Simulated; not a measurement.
# hcp Ti(0001) / fcc Al(111) interface: transmission and 2AR, part 2 of 2

Wanted: 2AR for the hcp Ti(0001) / fcc Al(111) interface, at several levels.

unnamed code; plane-wave DFT, PBE, PAW files; ballistic transport by layer matching (Landauer), zero bias; PAW set soft_1 (the session's first sound run).

So far, transmission per spin nearest the Fermi level: step 2 (transmission: PBE) 0.217; step 6 (LDA) 0.219; step 8 (r2SCAN, cutoff 500 eV) 0.210.

### 10. Transmission: PBE on the lower metal's lattice, in plane spacing 2.95 Å, lattice of Ti

The common lattice is now the lower metal's own, which puts all the misfit on the upper one. To save time only the energies from -0.06 to 0.06 eV are solved. The mesh is 48×48 and the cutoff, the files' own for this level, 420 eV.

This step: plane-wave DFT, PBE, PAW files; ballistic transport by layer matching (Landauer), zero bias; PAW set soft_1.

The cell differs from the one that the last finished run ended in (a 2.906 → 2.950 Å, b 2.906 → 2.950 Å, c 49.375 → 47.918 Å).

input.yaml reads:

```yaml
crystal:
  lattice:
    - [2.95, 0.0, 0.0]
    - [-1.475, 2.5547749412, 0.0]
    - [0.0, 0.0, 47.9184857829]
  atoms:
    - { symbol: Ti, position: [0.0, 0.0, 0.020868773] }
    - { symbol: Ti, position: [0.3333333333, 0.6666666667, 0.069764308] }
    - { symbol: Ti, position: [0.0, 0.0, 0.118659843] }
    - { symbol: Ti, position: [0.3333333333, 0.6666666667, 0.167555378] }
    - { symbol: Ti, position: [0.0, 0.0, 0.2164509131] }
    - { symbol: Ti, position: [0.3333333333, 0.6666666667, 0.2653464481] }
    - { symbol: Ti, position: [0.0, 0.0, 0.3142419831] }
    - { symbol: Ti, position: [0.3333333333, 0.6666666667, 0.3631375181] }
    - { symbol: Ti, position: [0.0, 0.0, 0.4120330532] }
    - { symbol: Ti, position: [0.3333333333, 0.6666666667, 0.4609285882] }
    - { symbol: Ti, position: [0.0, 0.0, 0.5098241232] }
    - { symbol: Ti, position: [0.3333333333, 0.6666666667, 0.5587196582] }
    - { symbol: Al, position: [0.6666666667, 0.3333333333, 0.606125958] }
    - { symbol: Al, position: [0.0, 0.0, 0.6520430224] }
    - { symbol: Al, position: [0.3333333333, 0.6666666667, 0.6979600868] }
    - { symbol: Al, position: [0.6666666667, 0.3333333333, 0.7438771512] }
    - { symbol: Al, position: [0.0, 0.0, 0.7897942156] }
    - { symbol: Al, position: [0.3333333333, 0.6666666667, 0.83571128] }
    - { symbol: Al, position: [0.6666666667, 0.3333333333, 0.8816283444] }
    - { symbol: Al, position: [0.0, 0.0, 0.9275454088] }
    - { symbol: Al, position: [0.3333333333, 0.6666666667, 0.9734624732] }
kpoints:
  mp_grid: { grid: [15, 15, 1] }
hamiltonian:
  xc: pbe
  pseudopotentials: { kind: paw, paw: { folder: soft_1 } }
scf:
  occupations: { method: fermi_dirac, width: 0.1 }
output:
  transmission:
    leads: [[5, 7], [15, 16]]
    kmesh: [48, 48]
    e_range: [-0.06, 0.06]
    de: 0.04
  write_potential: true
  write_density: true
  volumetric_format: npy
```

Started as:

```bash
$ dft run input.yaml --threads 4 --pin off --max-ram 15360MiB --backend cpu --events-out ev --progress --plain --runs-dir out
```

It took 76 s on 4 threads of Arm Neoverse V1, shared host; peak memory 1.5 GiB.

This step gave:

- free energy: -34834.1420 eV
- energy at zero smearing: -34833.8328 eV
- Fermi energy: 10.86 eV
- cell area: 7.537 Å²
- step of the lead's potential: 7.2 meV
- step of the upper lead's potential: 13 meV

Per spin. The transmission, zone mean by energy, zero at the Fermi level:

| energy (eV) | transmission, zone mean |
| --- | --- |
| -0.0600 | 0.205 |
| -0.0200 | 0.223 |
| 0.0200 | 0.244 |
| 0.0600 | 0.257 |

Over the solved energies the transmission per spin lies between 0.205 and 0.257, out of 0.639 channels of the lead on average (up to 0.677).

### 11. Resistance: PBE on the lower metal's lattice

This step: plane-wave DFT, PBE, PAW files; ballistic transport by layer matching (Landauer), zero bias; specific resistance of one interface, 1/T less the mean of the leads' 1/N; PAW set soft_1.

This step gave:

```
area resistance                                           : 3.048 fΩ m²
T over the leads' mean channel count                      : 0.2424
twice the interface resistance (2AR, or 2AR* for magnets) : 6.096 fΩ m²
```

Twice the interface resistance is 6.10 fΩ m² here, against 6.03 in the first run; 24.2 % of the two leads' mean channel count pass, 23.8 % before.

### 12. Transmission: PBE on the upper metal's lattice, in plane spacing 2.8623 Å, lattice of Al

And the upper metal's lattice, which puts it on the lower one. To save time only the energies from -0.06 to 0.06 eV are solved. The mesh is 50×50 and the cutoff, the files' own for this level, 420 eV.

This step: plane-wave DFT, PBE, PAW files; ballistic transport by layer matching (Landauer), zero bias; PAW set soft_1.

The cell differs from the one that the last finished run ended in (a 2.950 → 2.862 Å, b 2.950 → 2.862 Å, c 47.918 → 50.898 Å).

input.yaml reads:

```yaml
crystal:
  lattice:
    - [2.862347037, 0.0, 0.0]
    - [-1.4311735185, 2.4788652485, 0.0]
    - [0.0, 0.0, 50.8982139696]
  atoms:
    - { symbol: Ti, position: [0.0, 0.0, 0.0196470548] }
    - { symbol: Ti, position: [0.3333333333, 0.6666666667, 0.0685425898] }
    - { symbol: Ti, position: [0.0, 0.0, 0.1174381249] }
    - { symbol: Ti, position: [0.3333333333, 0.6666666667, 0.1663336599] }
    - { symbol: Ti, position: [0.0, 0.0, 0.2152291949] }
    - { symbol: Ti, position: [0.3333333333, 0.6666666667, 0.2641247299] }
    - { symbol: Ti, position: [0.0, 0.0, 0.313020265] }
    - { symbol: Ti, position: [0.3333333333, 0.6666666667, 0.3619158] }
    - { symbol: Ti, position: [0.0, 0.0, 0.410811335] }
    - { symbol: Ti, position: [0.3333333333, 0.6666666667, 0.4597068701] }
    - { symbol: Ti, position: [0.0, 0.0, 0.5086024051] }
    - { symbol: Ti, position: [0.3333333333, 0.6666666667, 0.5574979401] }
    - { symbol: Al, position: [0.6666666667, 0.3333333333, 0.6049042398] }
    - { symbol: Al, position: [0.0, 0.0, 0.6508213042] }
    - { symbol: Al, position: [0.3333333333, 0.6666666667, 0.6967383686] }
    - { symbol: Al, position: [0.6666666667, 0.3333333333, 0.7426554331] }
    - { symbol: Al, position: [0.0, 0.0, 0.7885724975] }
    - { symbol: Al, position: [0.3333333333, 0.6666666667, 0.8344895619] }
    - { symbol: Al, position: [0.6666666667, 0.3333333333, 0.8804066263] }
    - { symbol: Al, position: [0.0, 0.0, 0.9263236907] }
    - { symbol: Al, position: [0.3333333333, 0.6666666667, 0.9722407551] }
kpoints:
  mp_grid: { grid: [15, 15, 1] }
hamiltonian:
  xc: pbe
  pseudopotentials: { kind: paw, paw: { folder: soft_1 } }
scf:
  occupations: { method: fermi_dirac, width: 0.1 }
output:
  transmission:
    leads: [[5, 7], [15, 16]]
    kmesh: [50, 50]
    e_range: [-0.06, 0.06]
    de: 0.04
  write_potential: true
  write_density: true
  volumetric_format: npy
```

Run time: 80 s. Hardware: 4 threads; peak memory 1.5 GiB; 5.2 min of CPU time.

Numbers from this step:

```
free energy                        : -34833.8281 eV
energy at zero smearing            : -34833.5039 eV
Fermi energy                       : 10.87 eV
cell area                          : 7.095 Å²
step of the lead's potential       : 5.9 meV
step of the upper lead's potential : 3.3 meV
```

Per spin. Transmission, zone mean against energy, zero at the Fermi level:

| energy (eV) | transmission, zone mean |
| --- | --- |
| -0.0600 | 0.208 |
| -0.0200 | 0.208 |
| 0.0200 | 0.221 |
| 0.0600 | 0.242 |

Over the solved energies the transmission per spin lies between 0.208 and 0.242, out of 0.560 channels of the lead on average (up to 0.620).

### 13. Resistance: PBE on the upper metal's lattice

This step: plane-wave DFT, PBE, PAW files; ballistic transport by layer matching (Landauer), zero bias; specific resistance of one interface, 1/T less the mean of the leads' 1/N; PAW set soft_1.

This step gave:

| Item | Value |
| --- | --- |
| area resistance | 3.013 fΩ m² |
| T over the leads' mean channel count | 0.2293 |
| twice the interface resistance (2AR, or 2AR* for magnets) | 6.027 fΩ m² |

Twice the interface resistance is 6.03 fΩ m² here, against 6.03 in the first run; 22.9 % of the two leads' mean channel count pass, 23.8 % before.

### 14. Outcome

```json
{"2AR, PBE": "6.03 fΩ m²", "2AR, LDA": "6.04 fΩ m²", "2AR, r2SCAN": "6.22 fΩ m²", "2AR, PBE on the lower metal's lattice": "6.10 fΩ m²", "2AR, PBE on the upper metal's lattice": "6.03 fΩ m²"}
```

One interface gives 2AR = 6.03 fΩ m² (PBE). The functionals span 6.03 to 6.22 fΩ m². A mesh a third as fine gives 6.89 against 6.03 fΩ m². With a misfit of 3 %, the choice of the common lattice gives 6.10 on the lower metal's and 6.03 fΩ m² on the upper one's. The formula assumes diffuse scattering between interfaces; layers sit on ideal sites at each metal's own atomic volume. Among the rungs at advised settings, the program's error estimate for the conductance, leads' steps apart, is near 9 %.

[Logs are printed without paths, hosts, clocks, repeated set-up lines and the standing remarks that a program may print on its own settings, such as how far it seeks lower states.]

[Hosts, paths, dates, database ids (printed as entryN), source tags and the programs' standing remarks are cut or masked in the printed files.]
